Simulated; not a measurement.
# La on Ni(100): change of the work function

How does one ordered layer of La (hollow site) change the work function of Ni(100), and what dipole does each adsorbate carry?

Program: an electronic-structure code. Level of theory: plane-wave DFT, PBE, built-in PAW. Results are calculated unless marked as measured.

Most raw output is cut from this account.

### 1. Starting point

The cell holds 4 atoms: 4 Ni. Cell: a = 2.489 Å, b = 2.489 Å, c = 23.280 Å, α = 90.0°, β = 90.0°, γ = 90.0°. Vacuum lies along c.

### 2. The clean slab

The bare slab comes first, as the zero from which every change is counted. The two lowest layers are held at bulk places and the upper ones relax. The dipole correction removes the false field that a one-sided slab makes across the periodic vacuum, so each face gets a flat vacuum level of its own.

Contents of input.yaml:

```yaml
crystal:
  lattice:
    - [2.4890158698, 0.0, 0.0]
    - [0.0, 2.4890158698, 0.0]
    - [0.0, 0.0, 23.28]
  atoms:
    - { symbol: Ni, position: [0.5, 0.5, 0.3865979381], spin: 0.7 }
    - { symbol: Ni, position: [0.0, 0.0, 0.4621993127], spin: 0.7 }
    - { symbol: Ni, position: [0.5, 0.5, 0.5378006873], spin: 0.7 }
    - { symbol: Ni, position: [0.0, 0.0, 0.6134020619], spin: 0.7 }
magnetization:
  spin_polarized: true
kpoints:
  mp_grid: { grid: [12, 12, 1] }
hamiltonian:
  xc: pbe
scf:
  occupations: { method: fermi_dirac, width: 0.1 }
  convergence: { dr2_threshold: 1.0e-08 }
efield:
  axis: 3
  dipole_correction: true
  ramp_position: 0.97
  ramp_width: 0.06
relax:
  f_tol: 0.02
  max_steps: 60
  constraints: [{ sites: [0, 1] }]
output:
  write_potential: true
  write_density: true
  volumetric_format: npy
```

Command:

```bash
> dft run input.yaml --threads 4 --pin off --max-ram 12288MiB --backend cpu --events-out ev --progress --plain --runs-dir out
```

It took 57 s on 4 threads of Intel Xeon Platinum 8259CL at 2.50GHz (Skylake/Cascade Lake), shared host; peak memory 0.7 GiB; 3.5 min of CPU time.

The steps of the relaxation:

```csv
step,energy less that of the first step (eV),largest force component (eV/Å)
1,0.0000,0.3940
2,-0.0065,0.2673
3,-0.0113,0.0164
```

The run keeps the 8 symmetry operations that it works with, so distortions that break them were not tested.

The atoms that moved most (Å):

```csv
atom,dx,dy,dz,length
Ni4,0.000,0.000,-0.044,0.044
Ni3,0.000,0.000,0.022,0.022
```

The relaxed structure:

```xyz
4
Lattice="2.4890 0.0000 0.0000 0.0000 2.4890 0.0000 0.0000 0.0000 23.2800" Properties=species:S:1:pos:R:3
Ni    1.2445    1.2445    9.0000
Ni    0.0000    0.0000   10.7600
Ni    1.2445    1.2445   12.5422
Ni    0.0000    0.0000   14.2356
```

This step gave:

- energy at zero smearing: -23357.1315 eV
- total moment: 2.748 μB
- site moments: 0.7629, 0.6930, 0.6964, 0.7580 μB
- work function, upper face: 4.883 eV
- dipole along the normal: 5.34e-6 e·Å

Running mean over 1.76 Å of the planar mean; the ramp of the sawtooth is left out. Electron's electrostatic potential energy less the Fermi level against z:

```csv
z (Å),electron's electrostatic potential energy less the Fermi level (eV)
3.0,4.88
3.5,4.88
4.0,4.88
4.5,4.88
5.0,4.88
5.5,4.87
6.0,4.84
6.5,4.74
7.0,4.38
7.5,2.92
8.0,-1.70
8.5,-7.37
9.0,-9.86
9.5,-10.2
10.0,-10.3
10.5,-10.3
11.0,-10.3
11.5,-10.1
12.0,-10.2
12.5,-10.4
13.0,-10.9
13.5,-11.0
14.0,-10.5
14.5,-9.08
15.0,-4.60
15.5,1.15
16.0,3.97
16.5,4.63
17.0,4.81
17.5,4.86
18.0,4.88
18.5,4.88
19.0,4.88
19.5,4.88
20.0,4.88
```

Site moment by atom:

```csv
atom,site moment (μB)
Ni1,0.763
Ni2,0.693
Ni3,0.696
Ni4,0.758
```

The relaxation took 3 steps and lowered the energy by 0.011 eV; the largest force on the free atoms ends at 0.016 eV/Å.

The work function of the upper face is 4.88 eV.

### 3. Adsorbate added

System of this step: La/Ni(100). The cell holds 17 atoms: 16 Ni and 1 La. Cell: a = 4.978 Å, b = 4.978 Å, c = 26.233 Å, α = 90.0°, β = 90.0°, γ = 90.0°. Vacuum lies along c.

The clean slab as it ended is repeated in the plane and the adsorbate is set on one face; the cell's size fixes the coverage, and the k-mesh shrinks with it to keep the sampling density about even. Adsorbate and upper layers relax, since the dipole depends on the height.

Contents of input.yaml:

```yaml
crystal:
  lattice:
    - [4.9780317396, 0.0, 0.0]
    - [0.0, 4.9780317396, 0.0]
    - [0.0, 0.0, 26.2325396705]
  atoms:
    - { symbol: Ni, position: [0.25, 0.25, 0.3430853479], spin: 0.76 }
    - { symbol: Ni, position: [0.0, 0.0, 0.4101775938], spin: 0.69 }
    - { symbol: Ni, position: [0.25, 0.25, 0.4781142549], spin: 0.7 }
    - { symbol: Ni, position: [0.0, 0.0, 0.5426704668], spin: 0.76 }
    - { symbol: Ni, position: [0.25, 0.75, 0.3430853479], spin: 0.76 }
    - { symbol: Ni, position: [0.0, 0.5, 0.4101775938], spin: 0.69 }
    - { symbol: Ni, position: [0.25, 0.75, 0.4781142549], spin: 0.7 }
    - { symbol: Ni, position: [0.0, 0.5, 0.5426704668], spin: 0.76 }
    - { symbol: Ni, position: [0.75, 0.25, 0.3430853479], spin: 0.76 }
    - { symbol: Ni, position: [0.5, 0.0, 0.4101775938], spin: 0.69 }
    - { symbol: Ni, position: [0.75, 0.25, 0.4781142549], spin: 0.7 }
    - { symbol: Ni, position: [0.5, 0.0, 0.5426704668], spin: 0.76 }
    - { symbol: Ni, position: [0.75, 0.75, 0.3430853479], spin: 0.76 }
    - { symbol: Ni, position: [0.5, 0.5, 0.4101775938], spin: 0.69 }
    - { symbol: Ni, position: [0.75, 0.75, 0.4781142549], spin: 0.7 }
    - { symbol: Ni, position: [0.5, 0.5, 0.5426704668], spin: 0.76 }
    - { symbol: La, position: [0.25, 0.25, 0.6569146521] }
magnetization:
  spin_polarized: true
kpoints:
  mp_grid: { grid: [6, 6, 1] }
hamiltonian:
  xc: pbe
scf:
  occupations: { method: fermi_dirac, width: 0.1 }
  convergence: { dr2_threshold: 1.0e-08 }
efield:
  axis: 3
  dipole_correction: true
  ramp_position: 0.97
  ramp_width: 0.06
relax:
  f_tol: 0.02
  max_steps: 60
  constraints: [{ sites: [0, 1, 4, 5, 8, 9, 12, 13] }]
output:
  bader: true
  dos: { projected: true, e_range: [-8, 4] }
  write_potential: true
  write_density: true
  volumetric_format: npy
  elf: true
```

Elapsed: 26 min, on 4 threads; peak memory 4.1 GiB.

Relaxation path:

```csv
step,energy less that of the first step (eV),largest force component (eV/Å)
1,0.0000,2.3467
2,-0.5334,2.5327
3,-1.1150,2.5323
4,-1.6304,2.0922
5,-1.9710,1.0728
6,-2.0881,0.3700
7,-2.1190,0.0917
8,-2.1210,0.0659
9,-2.1214,0.0058
```

Forces are held to the 8 operations that the run works with; a distortion that breaks them can't arise in this run.

The atoms that moved most (Å):

```csv
atom,dx,dy,dz,length
La17,0.000,0.000,-1.035,1.035
Ni15,0.000,0.000,-0.058,0.058
Ni16,0.024,0.024,0.042,0.054
Ni8,-0.024,0.024,0.042,0.054
Ni12,0.024,-0.024,0.042,0.054
Ni4,-0.024,-0.024,0.042,0.054
Ni3,0.000,0.000,0.027,0.027
Ni11,0.000,0.000,-0.007,0.007
```

Numbers from this step:

```
energy at zero smearing        : -99680.6106 eV
total moment                   : 8.694 μB
work function, upper face      : 2.278 eV
work function, lower face      : 4.899 eV
dipole along the normal        : 0.3589 e·Å
step between the vacuum levels : -2.621 eV
```

Running mean over 1.76 Å of the planar mean; the ramp of the sawtooth is left out. Table of electron's electrostatic potential energy less the Fermi level by z:

```csv
z (Å),electron's electrostatic potential energy less the Fermi level (eV)
3.5,4.90
4.0,4.90
4.5,4.90
5.0,4.90
5.5,4.89
6.0,4.86
6.5,4.76
7.0,4.40
7.5,2.93
8.0,-1.70
8.5,-7.37
9.0,-9.86
9.5,-10.2
10.0,-10.3
10.5,-10.3
11.0,-10.3
11.5,-10.2
12.0,-10.2
12.5,-10.3
13.0,-10.4
13.5,-10.4
14.0,-10.3
14.5,-9.83
15.0,-7.39
15.5,-4.02
16.0,-3.20
16.5,-3.07
17.0,-1.77
17.5,-0.0349
18.0,1.29
18.5,1.85
19.0,2.08
19.5,2.19
20.0,2.24
20.5,2.26
21.0,2.27
21.5,2.27
22.0,2.28
22.5,2.28
23.0,2.28
```

The density of states has structure finer than the step of the table below, so its rows give means over 0.25 eV, whole bins alone (the curve runs from -8 to 1.98 eV). Peaks (eV: height): total -2.170: 76.0, -1.680: 62.3, -1.560: 80.4, -1.260: 55.2, -1.200: 63.2, -0.930: 60.8, -0.570: 66.6; up -2.230: 36.4, -2.170: 60.3, -2.080: 32.7, -1.680: 38.2, -1.560: 39.8, -0.870: 33.5, -0.570: 44.8; down -2.470: 29.9, -1.770: 31.0, -1.560: 40.5, -1.200: 36.0, -0.930: 33.9, -0.240: 32.6, 0.210: 32.0.

The density of states by energy, zero at the Fermi level; means over each step; values in states/eV a cell:

```csv
energy (eV),total,up,down
-7.75,1.11,0.556,0.553
-7.50,1.05,0.527,0.523
-7.25,1.12,0.560,0.556
-7.00,1.15,0.579,0.569
-6.75,1.38,0.679,0.701
-6.50,2.48,1.25,1.23
-6.25,2.78,1.41,1.38
-6.00,2.07,1.07,1.01
-5.75,2.69,1.41,1.28
-5.50,2.93,1.53,1.40
-5.25,3.72,1.99,1.73
-5.00,3.98,2.30,1.68
-4.75,5.20,2.59,2.61
-4.50,8.64,5.83,2.81
-4.25,12.6,7.93,4.66
-4.00,16.2,9.85,6.40
-3.75,24.5,16.6,7.89
-3.50,21.9,14.3,7.65
-3.25,29.1,11.8,17.3
-3.00,27.4,16.9,10.5
-2.75,28.5,15.5,13.0
-2.50,31.6,16.5,15.1
-2.25,45.9,31.2,14.7
-2.00,37.2,20.3,16.9
-1.75,45.0,21.6,23.4
-1.50,47.9,24.9,22.9
-1.25,50.7,26.5,24.2
-1.00,52.7,27.3,25.4
-0.75,50.6,29.4,21.2
-0.50,47.0,23.7,23.2
-0.25,31.6,5.65,26.0
0.00,25.7,4.53,21.2
0.25,23.6,3.16,20.4
0.50,10.5,3.78,6.73
0.75,8.63,3.77,4.86
1.00,8.72,3.66,5.06
1.25,8.32,4.74,3.58
1.50,11.8,5.21,6.58
1.75,15.9,7.03,8.83
```

Projected DOS per atom over height of the atomic layer and energy from the Fermi level. Layers: Ni4 Ni4 Ni4 Ni4 La from below.

Ten even steps from '0' (0.0 states/eV) to '9' (12.3 states/eV), each cell a mean:
```
00009
00002
00001
00001
11110
21220
32221
21220
21121
12120
11110
01110
01100
00000
00000
00000
00000
00000
00000
00000
00000
00000
```
Columns: height of the atomic layer (Å) from 9 to 16.2; rows upwards: energy from the Fermi level (eV) from -7.96 to 1.95.

Projected DOS per atom, spin up over height of the atomic layer and energy from the Fermi level. Layers: Ni4 Ni4 Ni4 Ni4 La from below.

Values in states/eV, 22 rows by 5 columns, each cell a mean:
```
0.1 0.1 0.1 0.2 5.8
0.1 0.2 0.1 0.1 1.6
0.1 0.1 0.1 0.1 1.0
0.1 0.1 0.2 0.2 0.8
0.2 0.2 0.3 0.3 0.4
1.1 1.2 1.4 1.3 0.3
2.3 1.6 1.4 1.7 0.5
1.8 1.3 1.3 1.8 0.7
1.6 0.8 0.9 1.5 0.5
1.5 1.6 1.5 1.5 0.4
1.0 1.1 1.0 0.9 0.2
0.6 0.8 0.8 0.7 0.1
0.6 1.3 1.2 0.6 0.2
0.4 0.7 0.7 0.4 0.1
0.2 0.4 0.3 0.2 0.1
0.1 0.2 0.2 0.1 0.0
0.1 0.1 0.1 0.1 0.0
0.1 0.1 0.1 0.1 0.0
0.1 0.1 0.1 0.1 0.0
0.0 0.1 0.1 0.0 0.0
0.0 0.1 0.1 0.0 0.0
0.0 0.1 0.1 0.0 0.0
```
Columns: height of the atomic layer (Å) from 9 to 16.2; rows upwards: energy from the Fermi level (eV) from -7.96 to 1.95.

Projected DOS per atom, spin down over height of the atomic layer and energy from the Fermi level. Layers: Ni4 Ni4 Ni4 Ni4 La from below.

Ten even steps from '0' (0.0 states/eV) to '9' (6.5 states/eV), each cell a mean:
```
00009
00002
00001
11101
22210
21210
21121
21120
11121
11110
01010
01110
00000
00000
00000
00000
00000
00000
00000
00000
00000
00000
```
Columns: height of the atomic layer (Å) from 9 to 16.2; rows upwards: energy from the Fermi level (eV) from -7.96 to 1.95.

Site moment by atom:

```csv
atom,site moment (μB)
Ni1,0.751
Ni2,0.685
Ni3,0.619
Ni4,0.310
Ni5,0.770
Ni6,0.685
Ni7,0.596
Ni8,0.310
Ni9,0.770
Ni10,0.685
Ni11,0.596
Ni12,0.310
Ni13,0.753
Ni14,0.685
Ni15,0.571
Ni16,0.310
La17,-0.053
```

Spin density in the ca plane at fractional y = 0.250, with atoms of Ni and La within 0.2 Å of it.

Ten even steps from '0' (0.0 e/Å³) to '9' (2.3 e/Å³), each cell a mean:
```
00000000000000000000000000000000000000000000
00000100000000000000000000000000000000000000
00003820000000451000000000000000000000000000
00003720000000451000000000000000000000000000
00000100000000010000000000000000000000000000
00000000000000000000000000000000000000000000
00000000000000000000000000000000000000000000
00000000000000000000000000000000000000000000
00001310000000231000000000000000000000000000
00004920000000481000000000000000000000000000
00001310000000231000000000000000000000000000
00000000000000000000000000000000000000000000
00000000000000000000000000000000000000000000
```
Columns run along c (16.0 Å, from fractional 0.28 to 0.89 of the cell), rows up along a (5.0 Å). Atoms in or near the plane, at fractional coordinates: Ni at (0.34, 0.25), Ni at (0.48, 0.25), Ni at (0.34, 0.75), Ni at (0.48, 0.75), La at (0.62, 0.25).

Valence density in the ca plane at fractional y = 0.250, with atoms of Ni and La within 0.2 Å of it. It is the smooth field of the valence electrons, not physical close to the nuclei.

Ten steps, logarithmic in the rise over the least value, from '0' (0 e/Å³) to '9' (45 e/Å³), each cell a mean:
```
00001111111111111111100000000000000000000000
00024531100012453100000000000000000000000000
00148973100015896200000000000000000000000000
00147973100014896200000000000000000000000000
00024541100012553100000000000000000000000000
00001111111111111111100000000000000000000000
00001111111101111111110111100000000000000000
00012321100011232111111222210000000000000000
00036852100013675210011333321000000000000000
00148973100014897210002333321000000000000000
00036752100013675210011333321000000000000000
00012321100011232111111223210000000000000000
00001111111101111111110111100000000000000000
```
Columns run along c (16.0 Å, from fractional 0.28 to 0.89 of the cell), rows up along a (5.0 Å). Atoms in or near the plane, at fractional coordinates: Ni at (0.34, 0.25), Ni at (0.48, 0.25), Ni at (0.34, 0.75), Ni at (0.48, 0.75), La at (0.62, 0.25).

Electrostatic potential energy in the ca plane at fractional y = 0.250, with atoms of Ni and La within 0.2 Å of it. With pseudopotentials it is smooth inside the atoms' cores, unlike the true potential.

Ten even steps from '0' (-56 eV) to '9' (7 eV), each cell a mean:
```
99998889999999888999999999999999999999999999
99973248999996325899999999999999999999999999
99840016999983001799999999999999999999999999
99840016999983001799999999999999999999999999
99974248999996325899999999999999999999999999
99998789999999888999999999999999999999999999
99999899999999999999999877789999999999999999
99986578999998657999998633468999999999999999
99951027999985102799996323247999999999999999
99840005999983000699986246237899999999999999
99951027999985102799996323247999999999999999
99986578999998657999998633478999999999999999
99999999999999999999999877789999999999999999
```
Columns run along c (16.0 Å, from fractional 0.28 to 0.89 of the cell; values clipped at the 3rd and 97th percentile), rows up along a (5.0 Å). Atoms in or near the plane, at fractional coordinates: Ni at (0.34, 0.25), Ni at (0.48, 0.25), Ni at (0.34, 0.75), Ni at (0.48, 0.75), La at (0.62, 0.25).

The relaxation took 9 steps and lowered the energy by 2.1 eV; the largest force on the free atoms ends at 0.0058 eV/Å.

By hand: a sheet of dipoles makes a step −p/(ε₀A) in the electron's potential. With e/ε₀ = 180.95 V·Å, p = 0.3589 e·Å and A = 24.78 Å², that is −180.95 × (0.3589) / 24.78 = -2.621 eV, and the two vacuum levels of the run differ by -2.621 eV.

The covered face has 2.28 eV, -2.61 eV against the clean one; the bare back face has moved by +0.02 eV, a measure of how thin the slab is.

### 4. Work function against coverage

This step: plane-wave DFT, PBE, built-in PAW; work function against coverage.

The runs are now put side by side.

Numbers from this step:

```
work function of the clean face     : 4.883 eV
largest change of the work function : -2.605 eV
```

Work function of the covered face against coverage:

```csv
coverage (adsorbates/nm²),work function of the covered face (eV)
0.00,4.88
4.04,2.28
```

The dipole per adsorbate comes from the change of the cell's dipole. Coverage, by row:

```csv
coverage (1/nm²),coverage (ML),work function (eV),change (eV),"dipole per adsorbate, positive end outwards (debye)",mean height of the added atoms over the highest substrate atom (Å)
4.035,0.25,2.278,-2.605,1.724,1.92
```

### 5. The slab at 0.25 ML, atoms frozen

This step: plane-wave DFT, PBE, built-in PAW.

To see where the charge goes, the covered slab, the bare substrate and the adsorbate layer are each run at the same frozen positions and on the same grid.

Contents of input.yaml:

```yaml
crystal:
  lattice:
    - [4.9780317396, 0.0, 0.0]
    - [0.0, 4.9780317396, 0.0]
    - [0.0, 0.0, 26.2325396705]
  atoms:
    - { symbol: Ni, position: [0.25, 0.25, 0.3430853479], spin: 0.7 }
    - { symbol: Ni, position: [0.0, 0.0, 0.4101775938], spin: 0.7 }
    - { symbol: Ni, position: [0.25, 0.25, 0.479159335], spin: 0.7 }
    - { symbol: Ni, position: [-0.0047779498, -0.0047779498, 0.5442668382], spin: 0.7 }
    - { symbol: Ni, position: [0.25, 0.75, 0.3430853479], spin: 0.7 }
    - { symbol: Ni, position: [0.0, 0.5, 0.4101775938], spin: 0.7 }
    - { symbol: Ni, position: [0.25, 0.75, 0.4778642529], spin: 0.7 }
    - { symbol: Ni, position: [-0.0047779498, 0.5047779498, 0.5442668382], spin: 0.7 }
    - { symbol: Ni, position: [0.75, 0.25, 0.3430853479], spin: 0.7 }
    - { symbol: Ni, position: [0.5, 0.0, 0.4101775938], spin: 0.7 }
    - { symbol: Ni, position: [0.75, 0.25, 0.4778642529], spin: 0.7 }
    - { symbol: Ni, position: [0.5047779498, -0.0047779498, 0.5442668382], spin: 0.7 }
    - { symbol: Ni, position: [0.75, 0.75, 0.3430853479], spin: 0.7 }
    - { symbol: Ni, position: [0.5, 0.5, 0.4101775938], spin: 0.7 }
    - { symbol: Ni, position: [0.75, 0.75, 0.4759153272], spin: 0.7 }
    - { symbol: Ni, position: [0.5047779498, 0.5047779498, 0.5442668382], spin: 0.7 }
    - { symbol: La, position: [0.25, 0.25, 0.6174453577] }
magnetization:
  spin_polarized: true
kpoints:
  mp_grid: { grid: [6, 6, 1] }
hamiltonian:
  xc: pbe
scf:
  occupations: { method: fermi_dirac, width: 0.1 }
  convergence: { dr2_threshold: 1.0e-08 }
efield:
  axis: 3
  dipole_correction: true
  ramp_position: 0.97
  ramp_width: 0.06
output:
  write_potential: true
  write_density: true
  volumetric_format: npy
```

Elapsed: 3.6 min, on 4 threads; peak memory 4 GiB; 14 min of CPU time.

Numbers from this step:

```
total moment                   : 8.695 μB
work function, upper face      : 2.280 eV
dipole along the normal        : 0.3587 e·Å
step between the vacuum levels : -2.619 eV
```

The work function of the upper face is 2.28 eV.

### 6. The substrate of the 0.25 ML cell alone

System of this step: La/Ni(100), substrate alone, atoms held. The cell holds 16 atoms: 16 Ni. Cell: a = 4.978 Å, b = 4.978 Å, c = 26.233 Å, α = 90.0°, β = 90.0°, γ = 90.0°. Vacuum lies along c.

The second part, atoms unmoved.

input.yaml, the sections that differ from step 5:

```yaml
crystal:
  lattice:
    - [4.9780317396, 0.0, 0.0]
    - [0.0, 4.9780317396, 0.0]
    - [0.0, 0.0, 26.2325396705]
  atoms:
    - { symbol: Ni, position: [0.25, 0.25, 0.3430853479], spin: 0.75 }
    - { symbol: Ni, position: [0.0, 0.0, 0.4101775938], spin: 0.69 }
    - { symbol: Ni, position: [0.25, 0.25, 0.479159335], spin: 0.62 }
    - { symbol: Ni, position: [-0.0047779498, -0.0047779498, 0.5442668382], spin: 0.31 }
    - { symbol: Ni, position: [0.25, 0.75, 0.3430853479], spin: 0.77 }
    - { symbol: Ni, position: [0.0, 0.5, 0.4101775938], spin: 0.69 }
    - { symbol: Ni, position: [0.25, 0.75, 0.4778642529], spin: 0.6 }
    - { symbol: Ni, position: [-0.0047779498, 0.5047779498, 0.5442668382], spin: 0.31 }
    - { symbol: Ni, position: [0.75, 0.25, 0.3430853479], spin: 0.77 }
    - { symbol: Ni, position: [0.5, 0.0, 0.4101775938], spin: 0.69 }
    - { symbol: Ni, position: [0.75, 0.25, 0.4778642529], spin: 0.6 }
    - { symbol: Ni, position: [0.5047779498, -0.0047779498, 0.5442668382], spin: 0.31 }
    - { symbol: Ni, position: [0.75, 0.75, 0.3430853479], spin: 0.75 }
    - { symbol: Ni, position: [0.5, 0.5, 0.4101775938], spin: 0.69 }
    - { symbol: Ni, position: [0.75, 0.75, 0.4759153272], spin: 0.57 }
    - { symbol: Ni, position: [0.5047779498, 0.5047779498, 0.5442668382], spin: 0.31 }
# magnetization, kpoints, hamiltonian, scf, efield, output: as in step 5
```

The job ended after 2.9 min (4 threads; peak memory 3.8 GiB; 11 min of CPU time).

This step gave:

| Property | Result |
| --- | --- |
| energy at zero smearing | -93428.4712 eV |
| total moment | 11.01 μB |
| work function, upper face | 4.884 eV |
| dipole along the normal | 1.61e-4 e·Å |

Site moment by atom:

```csv
atom,site moment (μB)
Ni1,0.760
Ni2,0.695
Ni3,0.694
Ni4,0.762
Ni5,0.763
Ni6,0.695
Ni7,0.694
Ni8,0.762
Ni9,0.763
Ni10,0.695
Ni11,0.694
Ni12,0.762
Ni13,0.764
Ni14,0.695
Ni15,0.696
Ni16,0.762
```

The work function of the upper face is 4.88 eV.

### 7. The adsorbate layer of the 0.25 ML cell alone

System of this step: La/Ni(100), adsorbate layer alone, atoms held. The cell holds 1 atom: 1 La. Its edges and angles: a = 4.978 Å, b = 4.978 Å, c = 26.233 Å, α = 90.0°, β = 90.0°, γ = 90.0°. Vacuum lies along c.

The third part; a free layer of atoms may carry a moment, so spin is on.

input.yaml, the sections that differ from step 6:

```yaml
crystal:
  lattice:
    - [4.9780317396, 0.0, 0.0]
    - [0.0, 4.9780317396, 0.0]
    - [0.0, 0.0, 26.2325396705]
  atoms:
    - { symbol: La, position: [0.25, 0.25, 0.6174453577], spin: 1.0 }
# magnetization, kpoints, hamiltonian, scf, efield, output: as in step 6
```

Run time: 22 s. Hardware: 4 threads; peak memory 1.1 GiB; 78 s of CPU time.

Numbers from this step:

```
energy at zero smearing   : -6246.9033 eV
total moment              : 1.411 μB
site moments              : 1.057 μB
work function, upper face : 2.890 eV
dipole along the normal   : 3.93e-5 e·Å
```

Site moment by atom:

```csv
atom,site moment (μB)
La1,1.06
```

The free layer carries a moment of 1.4 μB a cell.

(Continued in part 2 of 2.)

[Logs are printed without paths, hosts, clocks, repeated set-up lines and the standing remarks that a program may print on its own settings, such as how far it seeks lower states.]

[Hosts, paths, dates, database ids (printed as entryN), source tags and the programs' standing remarks are cut or masked in the printed files.]

[Maps of the electrostatic potential energy from the program leave out the sawtooth potential of an applied field or a dipole correction, so their vacuum need not be flat; planar profiles and work functions include it.]

[The density of states shown here was stored with 400 of the rows of the run's finer table, so its peaks can read low, often by over a quarter, or be missed, and its means over a window can be off by a tenth or more.]
